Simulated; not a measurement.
# Lu/ZrS2/Pb: conductance against the thickness of the layer, part 4 of 5

How fast does the current through Lu/ZrS2/Pb fall with each added layer? The lower electrode is Lu hcp(0001), the upper one Pb fcc(111); the barrier is ZrS2 1T layers (two layers in the relaxed core). In the first transport cell, after relaxation, the nearest pair of electrode and barrier is Lu–S at 2.78 Å, at a slant, at the lower face and Pb–S at 3.60 Å, at a slant, too long for a bond, at the upper one. A gap without bonds adds to the barrier. All share a net of side 3.67 Å, which strains the lower electrode by +4.3 %, the upper one by +3.2 % and the barrier by +0.0 %, against typed lattice constants near PBE's. The first steps treat the bulk electrodes alone.

PBE+D3(BJ) DFT, plane waves, PAW files (the session's first sound run).

So far, transmission at the Fermi level (a spin, zone mean): step 5 (T(E) of the junction) 0.0671. Also channels of the lower lead: step 5 1.46.

## Step 6: Conductance on a fine mesh, atomic planes in the barrier 3, gap between the electrodes 7.84 Å

Level of this step: PBE DFT, plane waves, PAW files; ballistic transmission by layer matching between semi-infinite leads.

System of this step: Lu/ZrS2/Pb. The cell holds 22 atoms: 11 Lu, 2 S, 1 Zr and 8 Pb. Its edges and angles: a = 3.670 Å, b = 3.670 Å, c = 67.564 Å, α = 90.0°, β = 90.0°, γ = 120.0°. Regions: left electrode, 11 atoms (11 Lu); barrier, 3 atoms (2 S and 1 Zr); right electrode, 8 atoms (8 Pb). Vacuum lies along c.

The conductance needs T(E) within ten thermal energies of the Fermi level, on steps under 1.5 kT, and a finer mesh (30×30), since the current can rest on few wavevectors.

Contents of input.yaml:

```yaml
crystal:
  lattice:
    - [3.67, 0.0, 0.0]
    - [-1.835, 3.1783132319, 0.0]
    - [0.0, 0.0, 67.5640483079]
  atoms:
    - { symbol: Lu, position: [0.33333333, 0.66666667, 0.1036053963] }
    - { symbol: Lu, position: [0.0, 0.0, 0.1425673858] }
    - { symbol: Lu, position: [0.33333333, 0.66666667, 0.1815293752] }
    - { symbol: Lu, position: [0.0, 0.0, 0.2204913647] }
    - { symbol: Lu, position: [0.33333333, 0.66666667, 0.2594533542] }
    - { symbol: Lu, position: [0.0, 0.0, 0.2984153437] }
    - { symbol: Lu, position: [0.33333333, 0.66666667, 0.3373773331] }
    - { symbol: Lu, position: [0.0, 0.0, 0.3763393226] }
    - { symbol: Lu, position: [0.33333333, 0.66666667, 0.4153013121] }
    - { symbol: Lu, position: [0.0, 0.0, 0.4542633016] }
    - { symbol: Lu, position: [0.33333333, 0.66666667, 0.4935304716] }
    - { symbol: S, position: [0.66666667, 0.33333333, 0.5200924087] }
    - { symbol: Zr, position: [0.33333333, 0.66666667, 0.5444990728] }
    - { symbol: S, position: [0.0, 0.0, 0.5665902269] }
    - { symbol: Pb, position: [0.33333333, 0.66666667, 0.6095937886] }
    - { symbol: Pb, position: [0.66666667, 0.33333333, 0.6520709431] }
    - { symbol: Pb, position: [0.0, 0.0, 0.6927915532] }
    - { symbol: Pb, position: [0.33333333, 0.66666667, 0.7335121633] }
    - { symbol: Pb, position: [0.66666667, 0.33333333, 0.7742327734] }
    - { symbol: Pb, position: [0.0, 0.0, 0.8149533835] }
    - { symbol: Pb, position: [0.33333333, 0.66666667, 0.8556739936] }
    - { symbol: Pb, position: [0.66666667, 0.33333333, 0.8963946037] }
kpoints:
  mp_grid: { grid: [8, 8, 1] }
scf:
  occupations: { method: fermi_dirac, width: 0.1 }
  max_iter: 150
hamiltonian:
  xc: pbe
output:
  transmission:
    kmesh: [30, 30]
    e_range: [-0.26, 0.27]
    de: 0.0375
    leads: [[4, 6], [18, 19]]
```

Command:

```bash
$ dft run input.yaml --threads 4 --pin off --max-ram 10240MiB --backend cpu --events-out ev --progress --plain --runs-dir out
```

Numbers of over 12 decimals in the logs are rounded to 6 here.

The log of the run:

```text
[...]
Crystal: 22 atoms, lattice volume = 788.095 Å³
Basis set: ecut = 420 eV, 15345 PW (Γ)
Bands: 247, of which v1, the nominal top of the filled ones, is band 206 counted from 1 (205 counted from 0)
Symmetry: 6 space group operations
[...]
k-points: 10 of 64 (time reversal used)
[...]
SCF iter   1: F=—  HF=-263300.682634 eV  |F-HF|=—  |Δ(HF+E_count)|=         —  Δρ=7.89e-3  dr2=1.98e2  ethr=1.77e-3  ⟨swp⟩=9.2  Hψ=11338  notcnv=0  defer=4
[...]
SCF iter  11: F=-263300.260688 eV  HF=-263300.260689 eV  |F-HF|=6.30e-8  |Δ(HF+E_count)|=   1.42e-8  Δρ=1.70e-6  dr2=7.23e-8  ethr=2.43e-11  ⟨swp⟩=13.5  Hψ=13354  notcnv=0
SCF 1 converged in 11 iterations: F = -263300.260688 eV  dr2 = 7.23e-8
[...]
transmission: 553 of 5460 steps passed
transmission: 1093 of 5460 steps passed
[...]
transmission: 5460 of 5460 steps passed
SCF converged after 11 iterations
Free energy (F): -263300.260688 eV
[...]
Internal energy: -263299.433141 eV  (E = F + TS)
E sigma→0 (E₀):  -263299.846915 eV
Entropy (-TS):   -0.827548 eV (-37.616 meV/atom)
Fermi energy:    9.062536 eV
[...]
--- Band table (eV; the first three rows and the last of 10) ---
  k-point 0: bands = [... 202 lower, 10.1997, 10.3839, 10.6981, 10.7049, 10.7049, 10.7122, 10.7122, 10.7685, ... 37 higher]
  k-point 1: bands = [... 202 lower, 9.8624, 10.0281, 10.2476, 10.3378, 10.3478, 10.3653, 10.3915, 10.4040, ... 37 higher]
  k-point 2: bands = [... 202 lower, 9.2235, 9.3607, 9.4549, 9.4740, 9.5243, 9.5594, 9.6017, 9.6638, ... 37 higher]
  k-point 9: bands = [... 202 lower, 8.4563, 8.4748, 8.4811, 8.5318, 8.6061, 8.6407, 8.6931, 8.7204, ... 37 higher]
--- Transmission ---
  basis      : 109 plane waves across, 60 finite elements along
  points     : 91, standing for a mesh of 30 x 30
  filling    : by the input's occupations and mesh, since the crystals that have channels conduct as metals do. If one of these is a semiconductor, that mesh has misplaced its level
[...]
filled         : 6.3 meV under the level at which it is neutral
    channels       : 1.493333e0 a spin
    conductance    : 9.7974e14 S/m² at 300 K; may be off by some 0.0 % by where its bands' edges are placed, 3.0 % from the k-mesh, 0.1 % from the distance to neutral
    slowest decay  : 0.0419 /Å at (0.3000, 0.3000)
[...]
filled         : 1.5 meV over the level at which it is neutral
    channels       : 1.401111e0 a spin
[...]
slowest decay  : 0.0367 /Å at (0.4333, 0.1333)
  junction   : crystal 0 to crystal 1, 19.54 to 50.24 Å
    transmission   : 3.350245e-1 a spin
    conductance    : 2.2234e14 S/m² at 300 K (2.1845e14 on every other point, 2.2396e14 on every other energy)
    error estimate : 0.7 % from the energy spacing and 0.1 % from band edges of the leads and from resonances (wavevectors taken as independent; lower de), 5.4 % from the k-mesh, 27.2 % from the steps of its leads' Hamiltonians or their offsets (lay more layers), 0.4 % from the distance to neutral
    resistance     : 3.4492e-3 Ω µm² beyond half of each lead's own
```

Run time: 9 min. Hardware: 4 threads of Arm Neoverse V1, shared host; peak memory 4.3 GiB; 26 min of CPU time.

This step gave:

* free energy: -263300.2607 eV
* Fermi energy: 9.063 eV
* transmission at the Fermi level (a spin, zone mean): 0.3350
* channels of the lower lead: 1.493
* channels of the upper lead: 1.401
* potential step in the lower lead: 95.1 meV
* ballistic conductance of the lower lead: 9.80e14 S/m²
* potential step in the upper lead: 27.4 meV
* ballistic conductance of the upper lead: 9.29e14 S/m²
* junction conductance: 2.22e14 S/m²
* error estimates by source, in the log's order: 0.7, 0.1, 5.4, 27.2, 0.4 %
* resistance-area product beyond the leads: 0.003449 Ω um²

One spin. Transmission, zone mean against energy, zero at the Fermi level:

| energy (eV) | transmission, zone mean |
| --- | --- |
| -0.260 | 0.206 |
| -0.223 | 0.235 |
| -0.185 | 0.263 |
| -0.147 | 0.278 |
| -0.110 | 0.292 |
| -0.072 | 0.320 |
| -0.035 | 0.329 |
| 0.003 | 0.335 |
| 0.040 | 0.344 |
| 0.077 | 0.356 |
| 0.115 | 0.352 |
| 0.152 | 0.347 |
| 0.190 | 0.270 |
| 0.228 | 0.189 |
| 0.265 | 0.143 |

One spin. The open channels, zone mean by energy, zero at the Fermi level:

| energy (eV) | lower lead | upper lead |
| --- | --- | --- |
| -0.260 | 1.31 | 1.38 |
| -0.223 | 1.33 | 1.39 |
| -0.185 | 1.39 | 1.39 |
| -0.147 | 1.39 | 1.39 |
| -0.110 | 1.41 | 1.39 |
| -0.072 | 1.46 | 1.39 |
| -0.035 | 1.48 | 1.40 |
| 0.003 | 1.49 | 1.40 |
| 0.040 | 1.49 | 1.41 |
| 0.077 | 1.51 | 1.43 |
| 0.115 | 1.54 | 1.41 |
| 0.152 | 1.53 | 1.39 |
| 0.190 | 1.13 | 1.40 |
| 0.228 | 0.713 | 1.40 |
| 0.265 | 0.593 | 1.43 |

Transmission over k1 and k2. At 0.0025 eV from the Fermi level.

Ten even steps from '0' (0.000) to '9' (0.988), each cell a mean:
```
012347510048432100027111115500
223346963249753332119310012651
444455689679865544456310000155
367765567989865556785010000011
025976433333323456893001000011
000698520000000024896000111111
221579800000000000497521124663
567899800000000000028987865534
246888700000000000000688864300
023566410000000000000035664320
013355530000000000000003555320
002345553000000000000001456432
200346777400000000000000677753
430357999960000000000000899986
347754324679200000000000887523
012221000269831000000001698500
011000110039864320111123468930
211000001048765555898865556785
543100001356544556897898655545
237410001393223345895358864333
000651111271001233583001764321
001354000054210001365000165310
```
Columns: k1 (b1) from -0.5 to 0.467; rows upwards: k2 (b2) from -0.5 to 0.467.

G = 2.2e14 S/m² (1/G = 0.00450 Ω µm²). The largest error estimate is 27 %, from the leads' potential steps. In the worse lead the potential repeats within 95 meV, which the program flags as too much for a lead, so G carries that doubt. By hand, Landauer's formula with T at one energy: G = (e²/h) ΣT / A = 3.874e-5 S × 0.670 / 11.66 Å² = 2.2e14 S/m², with T summed over both spins. The printed value averages T over the Fermi window and is 1.00 times this.

## Step 7: Conductance, 25 atoms

System of this step: Lu/ZrS2/Pb. The cell holds 25 atoms: 11 Lu, 4 S, 2 Zr and 8 Pb. Cell: a = 3.670 Å, b = 3.670 Å, c = 73.185 Å, α = 90.0°, β = 90.0°, γ = 120.0°. Regions: left electrode, 11 atoms (11 Lu); barrier, 6 atoms (4 S and 2 Zr); right electrode, 8 atoms (8 Pb). Vacuum lies along c.

Barrier layers are added or taken out in the middle, and the relaxed faces stay.

Contents of input.yaml:

```yaml
crystal:
  lattice:
    - [3.67, 0.0, 0.0]
    - [-1.835, 3.1783132319, 0.0]
    - [0.0, 0.0, 73.1853748336]
  atoms:
    - { symbol: Lu, position: [0.33333333, 0.66666667, 0.0956475254] }
    - { symbol: Lu, position: [0.0, 0.0, 0.1316168669] }
    - { symbol: Lu, position: [0.33333333, 0.66666667, 0.1675862084] }
    - { symbol: Lu, position: [0.0, 0.0, 0.2035555499] }
    - { symbol: Lu, position: [0.33333333, 0.66666667, 0.2395248914] }
    - { symbol: Lu, position: [0.0, 0.0, 0.2754942328] }
    - { symbol: Lu, position: [0.33333333, 0.66666667, 0.3114635743] }
    - { symbol: Lu, position: [0.0, 0.0, 0.3474329158] }
    - { symbol: Lu, position: [0.33333333, 0.66666667, 0.3834022573] }
    - { symbol: Lu, position: [0.0, 0.0, 0.4193715988] }
    - { symbol: Lu, position: [0.33333333, 0.66666667, 0.45562268] }
    - { symbol: S, position: [0.66666667, 0.33333333, 0.48014441] }
    - { symbol: Zr, position: [0.33333333, 0.66666667, 0.5026764123] }
    - { symbol: S, position: [0.0, 0.0, 0.5218773154] }
    - { symbol: S, position: [0.66666667, 0.33333333, 0.5599030776] }
    - { symbol: Zr, position: [0.33333333, 0.66666667, 0.5794858369] }
    - { symbol: S, position: [0.0, 0.0, 0.5998801822] }
    - { symbol: Pb, position: [0.33333333, 0.66666667, 0.6395806651] }
    - { symbol: Pb, position: [0.66666667, 0.33333333, 0.6787951737] }
    - { symbol: Pb, position: [0.0, 0.0, 0.7163880572] }
    - { symbol: Pb, position: [0.33333333, 0.66666667, 0.7539809407] }
    - { symbol: Pb, position: [0.66666667, 0.33333333, 0.7915738241] }
    - { symbol: Pb, position: [0.0, 0.0, 0.8291667076] }
    - { symbol: Pb, position: [0.33333333, 0.66666667, 0.8667595911] }
    - { symbol: Pb, position: [0.66666667, 0.33333333, 0.9043524746] }
kpoints:
  mp_grid: { grid: [8, 8, 1] }
scf:
  occupations: { method: fermi_dirac, width: 0.1 }
  max_iter: 150
hamiltonian:
  xc: pbe
output:
  transmission:
    kmesh: [30, 30]
    e_range: [-0.26, 0.27]
    de: 0.0375
    leads: [[4, 6], [21, 22]]
```

The log of the run:

```text
[...]
Crystal: 25 atoms, lattice volume = 853.664 Å³
Basis set: ecut = 420 eV, 16625 PW (Γ)
Bands: 261, of which v1, the nominal top of the filled ones, is band 218 counted from 1 (217 counted from 0)
Symmetry: 6 space group operations
[...]
k-points: 10 of 64 (time reversal used)
[...]
SCF iter   1: F=—  HF=-269293.369644 eV  |F-HF|=—  |Δ(HF+E_count)|=         —  Δρ=8.66e-3  dr2=3.01e2  ethr=1.77e-3  ⟨swp⟩=9.1  Hψ=11693  notcnv=0  defer=3
[...]
SCF iter  12: F=-269292.841069 eV  HF=-269292.841069 eV  |F-HF|=6.23e-8  |Δ(HF+E_count)|=   2.96e-8  Δρ=1.12e-6  dr2=7.74e-8  ethr=2.30e-11  ⟨swp⟩=13.3  Hψ=13395  notcnv=0
SCF 1 converged in 12 iterations: F = -269292.841069 eV  dr2 = 7.74e-8
[...]
transmission: 589 of 5824 steps passed
transmission: 1165 of 5824 steps passed
[...]
transmission: 5824 of 5824 steps passed
SCF converged after 12 iterations
Free energy (F): -269292.841069 eV
[...]
Internal energy: -269291.974152 eV  (E = F + TS)
E sigma→0 (E₀):  -269292.407610 eV
Entropy (-TS):   -0.866917 eV (-34.677 meV/atom)
Fermi energy:    9.032623 eV
[...]
--- Band table (eV; the first three rows and the last of 10) ---
  k-point 0: bands = [... 214 lower, 10.0702, 10.1040, 10.1710, 10.3559, 10.4318, 10.6823, 10.6823, 10.6869, ... 39 higher]
  k-point 1: bands = [... 214 lower, 9.7569, 9.8333, 10.0059, 10.0385, 10.2299, 10.3155, 10.3352, 10.3565, ... 39 higher]
  k-point 2: bands = [... 214 lower, 9.1970, 9.2567, 9.3340, 9.4428, 9.4878, 9.4946, 9.5247, 9.5722, ... 39 higher]
  k-point 9: bands = [... 214 lower, 8.4226, 8.4469, 8.4546, 8.5014, 8.5755, 8.6104, 8.6622, 8.6911, ... 39 higher]
--- Transmission ---
  basis      : 109 plane waves across, 64 finite elements along
  points     : 91, standing for a mesh of 30 x 30
[...]
filled         : 6.7 meV under the level at which it is neutral
    channels       : 1.480000e0 a spin
[...]
slowest decay  : 0.0417 /Å at (0.3000, 0.3000)
[...]
filled         : 0.1 meV under the level at which it is neutral
    channels       : 1.401111e0 a spin
[...]
slowest decay  : 0.0370 /Å at (0.4333, 0.1333)
  junction   : crystal 0 to crystal 1, 20.78 to 55.86 Å
    transmission   : 7.467815e-2 a spin
[...]
resistance     : 1.9370e-2 Ω µm² beyond half of each lead's own
```

The job ended after 11 min (4 threads; peak memory 4.8 GiB).

Numbers from this step:

```yaml
free_energy: -269292.8411 eV
fermi_energy: 9.033 eV
transmission_at_the_fermi_level_a_spin_zone_mean: 0.07468
channels_of_the_lower_lead: 1.48
potential_step_in_the_lower_lead: 5.7 meV
potential_step_in_the_upper_lead: 32.4 meV
junction_conductance: 4.90e13 S/m²
error_estimates_by_source_in_the_log_s_order: 1.3, 0, 13.1, 30.4, 2.1 %
resistance_area_product_beyond_the_leads: 0.01937 Ω um²
```

One spin. Transmission, zone mean against energy, zero at the Fermi level:

| energy (eV) | transmission, zone mean |
| --- | --- |
| -0.260 | 0.0170 |
| -0.223 | 0.0199 |
| -0.185 | 0.0236 |
| -0.147 | 0.0290 |
| -0.110 | 0.0388 |
| -0.072 | 0.0537 |
| -0.035 | 0.0672 |
| 0.003 | 0.0747 |
| 0.040 | 0.0856 |
| 0.077 | 0.0896 |
| 0.115 | 0.0886 |
| 0.152 | 0.0896 |
| 0.190 | 0.0652 |
| 0.228 | 0.0181 |
| 0.265 | 0.0126 |

One spin. Open channels, zone mean against energy, zero at the Fermi level:

| energy (eV) | lower lead | upper lead |
| --- | --- | --- |
| -0.260 | 1.31 | 1.37 |
| -0.223 | 1.33 | 1.39 |
| -0.185 | 1.39 | 1.39 |
| -0.147 | 1.39 | 1.39 |
| -0.110 | 1.41 | 1.39 |
| -0.072 | 1.46 | 1.39 |
| -0.035 | 1.48 | 1.40 |
| 0.003 | 1.48 | 1.40 |
| 0.040 | 1.49 | 1.41 |
| 0.077 | 1.51 | 1.43 |
| 0.115 | 1.54 | 1.41 |
| 0.152 | 1.53 | 1.39 |
| 0.190 | 1.14 | 1.40 |
| 0.228 | 0.713 | 1.40 |
| 0.265 | 0.593 | 1.41 |

Transmission over k1 and k2. At 0.0025 eV from the Fermi level; zeros and values more than six decades under the largest are shown at that floor.

log10 of the mean of each cell; the least values stand at a floor. Values, 12 rows by 16 columns:
```
-0.6 -0.3 -0.7 -1.4 -2.5 -2.1 -1.0 -0.4 -0.5 -0.8 -1.4 -1.9 -3.8 -2.8 -1.5 -1.9
-1.1 -0.5 -0.5 -0.8 -1.3 -2.1 -1.2 -0.7 -0.4 -0.7 -1.3 -2.2 -3.9 -4.8 -2.8 -1.7
-3.1 -1.5 -1.0 -1.1 -1.5 -2.2 -2.0 -1.5 -1.1 -1.0 -1.5 -3.0 -4.0 -4.1 -4.0 -3.8
-2.6 -2.6 -1.9 -1.7 -2.9 -6.1 -6.1 -6.1 -2.7 -1.7 -1.9 -2.5 -2.8 -2.4 -1.6 -1.7
-0.9 -1.0 -1.1 -1.6 -4.5 -6.1 -6.1 -6.1 -6.1 -6.1 -3.6 -1.6 -1.1 -1.0 -0.9 -1.3
-0.8 -0.3 -0.5 -1.1 -2.2 -6.1 -6.1 -6.1 -6.1 -6.1 -6.1 -2.3 -1.2 -0.7 -0.3 -0.7
-1.0 -0.4 -0.6 -0.9 -1.3 -2.5 -6.1 -6.1 -6.1 -6.1 -6.1 -6.1 -1.8 -1.0 -0.6 -0.4
-1.4 -1.3 -1.3 -1.4 -1.6 -2.2 -3.5 -6.1 -6.1 -6.1 -6.1 -6.1 -2.7 -1.7 -1.4 -1.4
-3.6 -2.8 -2.9 -3.7 -3.5 -2.2 -1.3 -1.5 -2.2 -3.5 -6.1 -2.9 -1.7 -1.3 -1.7 -3.4
-2.7 -3.9 -5.6 -4.7 -3.6 -2.0 -1.1 -0.8 -0.9 -1.2 -2.0 -1.6 -1.1 -0.8 -0.8 -1.4
-1.0 -1.6 -2.6 -4.5 -3.0 -1.4 -1.1 -0.3 -0.3 -0.8 -1.5 -2.3 -1.2 -0.7 -0.3 -0.5
-1.4 -0.9 -1.5 -3.1 -3.5 -1.7 -1.2 -0.8 -0.7 -0.6 -1.3 -2.9 -2.7 -1.4 -0.6 -0.6
```
Columns: k1 (b1) from -0.5 to 0.467; rows upwards: k2 (b2) from -0.5 to 0.467.

G = 4.9e13 S/m² (1/G = 0.0204 Ω µm²), 0.22 times the step before of this kind. The largest error estimate is 30 %, from the leads' potential steps. In the worse lead the potential repeats within 32 meV, which the program flags as too much for a lead, so G carries that doubt.

## Step 8: Conductance, atomic planes in the barrier 9, gap between the electrodes 19.08 Å

System of this step: Lu/ZrS2/Pb. The cell holds 28 atoms: 11 Lu, 6 S, 3 Zr and 8 Pb. Its edges and angles: a = 3.670 Å, b = 3.670 Å, c = 78.807 Å, α = 90.0°, β = 90.0°, γ = 120.0°. Regions: left electrode, 11 atoms (11 Lu); barrier, 9 atoms (6 S and 3 Zr); right electrode, 8 atoms (8 Pb). Vacuum lies along c.

Barrier layers are added or taken out in the middle, and the relaxed faces stay.

Contents of input.yaml:

```yaml
crystal:
  lattice:
    - [3.67, 0.0, 0.0]
    - [-1.835, 3.1783132319, 0.0]
    - [0.0, 0.0, 78.8067013594]
  atoms:
    - { symbol: Lu, position: [0.33333333, 0.66666667, 0.0888249334] }
    - { symbol: Lu, position: [0.0, 0.0, 0.1222285614] }
    - { symbol: Lu, position: [0.33333333, 0.66666667, 0.1556321895] }
    - { symbol: Lu, position: [0.0, 0.0, 0.1890358175] }
    - { symbol: Lu, position: [0.33333333, 0.66666667, 0.2224394456] }
    - { symbol: Lu, position: [0.0, 0.0, 0.2558430736] }
    - { symbol: Lu, position: [0.33333333, 0.66666667, 0.2892467016] }
    - { symbol: Lu, position: [0.0, 0.0, 0.3226503297] }
    - { symbol: Lu, position: [0.33333333, 0.66666667, 0.3560539577] }
    - { symbol: Lu, position: [0.0, 0.0, 0.3894575857] }
    - { symbol: Lu, position: [0.33333333, 0.66666667, 0.4231228569] }
    - { symbol: S, position: [0.66666667, 0.33333333, 0.445895438] }
    - { symbol: Zr, position: [0.33333333, 0.66666667, 0.4668202199] }
    - { symbol: S, position: [0.0, 0.0, 0.4846515117] }
    - { symbol: S, position: [0.66666667, 0.33333333, 0.5199648748] }
    - { symbol: Zr, position: [0.33333333, 0.66666667, 0.5381507848] }
    - { symbol: S, position: [0.0, 0.0, 0.5559820766] }
    - { symbol: S, position: [0.66666667, 0.33333333, 0.5912954397] }
    - { symbol: Zr, position: [0.33333333, 0.66666667, 0.6094813497] }
    - { symbol: S, position: [0.0, 0.0, 0.6284209548] }
    - { symbol: Pb, position: [0.33333333, 0.66666667, 0.6652895798] }
    - { symbol: Pb, position: [0.66666667, 0.33333333, 0.7017068954] }
    - { symbol: Pb, position: [0.0, 0.0, 0.7366182573] }
    - { symbol: Pb, position: [0.33333333, 0.66666667, 0.7715296191] }
    - { symbol: Pb, position: [0.66666667, 0.33333333, 0.806440981] }
    - { symbol: Pb, position: [0.0, 0.0, 0.8413523429] }
    - { symbol: Pb, position: [0.33333333, 0.66666667, 0.8762637047] }
    - { symbol: Pb, position: [0.66666667, 0.33333333, 0.9111750666] }
kpoints:
  mp_grid: { grid: [8, 8, 1] }
scf:
  occupations: { method: fermi_dirac, width: 0.1 }
  max_iter: 150
hamiltonian:
  xc: pbe
output:
  transmission:
    kmesh: [30, 30]
    e_range: [-0.26, 0.27]
    de: 0.0375
    leads: [[4, 6], [24, 25]]
```

The log of the run:

```text
[...]
Crystal: 28 atoms, lattice volume = 919.234 Å³
Basis set: ecut = 420 eV, 17915 PW (Γ)
Bands: 276, of which v1, the nominal top of the filled ones, is band 230 counted from 1 (229 counted from 0)
Symmetry: 6 space group operations
[...]
k-points: 10 of 64 (time reversal used)
[...]
channels       : 1.493333e0 a spin
[...]
slowest decay  : 0.0419 /Å at (0.3000, 0.3000)
[...]
filled         : 0.3 meV under the level at which it is neutral
    channels       : 1.401111e0 a spin
[...]
slowest decay  : 0.0370 /Å at (0.4333, 0.1333)
  junction   : crystal 0 to crystal 1, 19.54 to 61.48 Å
    transmission   : 6.307547e-3 a spin
[...]
resistance     : 2.2627e-1 Ω µm² beyond half of each lead's own
[key lines of the parts left out:]
SCF converged after 12 iterations
Free energy (F): -275285.410510 eV
Fermi energy:    8.992193 eV
```

Elapsed: 14 min, on 4 threads; peak memory 5.4 GiB.

G = 4.4e12 S/m² (1/G = 0.227 Ω µm²), 0.090 times the step before of this kind. The largest error estimate is 185 %, from the leads' potential steps. In the worse lead the potential repeats within 95 meV, which the program flags as too much for a lead, so G carries that doubt.

## Step 9: Comparing the runs

Times are for 4 threads of Arm Neoverse V1, shared host. The series side by side:

| no. | gap between the electrodes (Å) | junction conductance (S/m²) | resistance-area product beyond the leads (Ω um²) | time | memory (GiB) |
| --- | --- | --- | --- | --- | --- |
| 1 | 7.84 | 2.22e14 | 0.003449 | 9 min | 4.3 |
| 2 | 13.46 | 4.90e13 | 0.01937 | 11 min | 4.8 |
| 3 | 19.08 | 4.40e12 | 0.2263 | 14 min | 5.4 |

The runs together. The transmission, zone mean by energy, zero at the Fermi level:

| energy (eV) | 7.84 | 13.46 | 19.08 |
| --- | --- | --- | --- |
| -0.260 | 0.206 | 0.0170 | 7.1e-4 |
| -0.223 | 0.235 | 0.0199 | 8.2e-4 |
| -0.185 | 0.263 | 0.0236 | 0.00102 |
| -0.147 | 0.278 | 0.0290 | 0.00138 |
| -0.110 | 0.292 | 0.0388 | 0.00223 |
| -0.072 | 0.320 | 0.0537 | 0.00429 |
| -0.035 | 0.329 | 0.0672 | 0.00597 |
| 0.003 | 0.335 | 0.0747 | 0.00631 |
| 0.040 | 0.344 | 0.0856 | 0.00896 |
| 0.077 | 0.356 | 0.0896 | 0.00818 |
| 0.115 | 0.352 | 0.0886 | 0.00763 |
| 0.152 | 0.347 | 0.0896 | 0.00814 |
| 0.190 | 0.270 | 0.0652 | 0.0114 |
| 0.228 | 0.189 | 0.0181 | 6.5e-4 |
| 0.265 | 0.143 | 0.0126 | 4.0e-4 |

[end of part 4 of 5]

[Logs are printed without paths, hosts, clocks, repeated set-up lines and the standing remarks that a program may print on its own settings, such as how far it seeks lower states.]

[Hosts, paths, dates, database ids (printed as entryN), source tags and the programs' standing remarks are cut or masked in the printed files.]
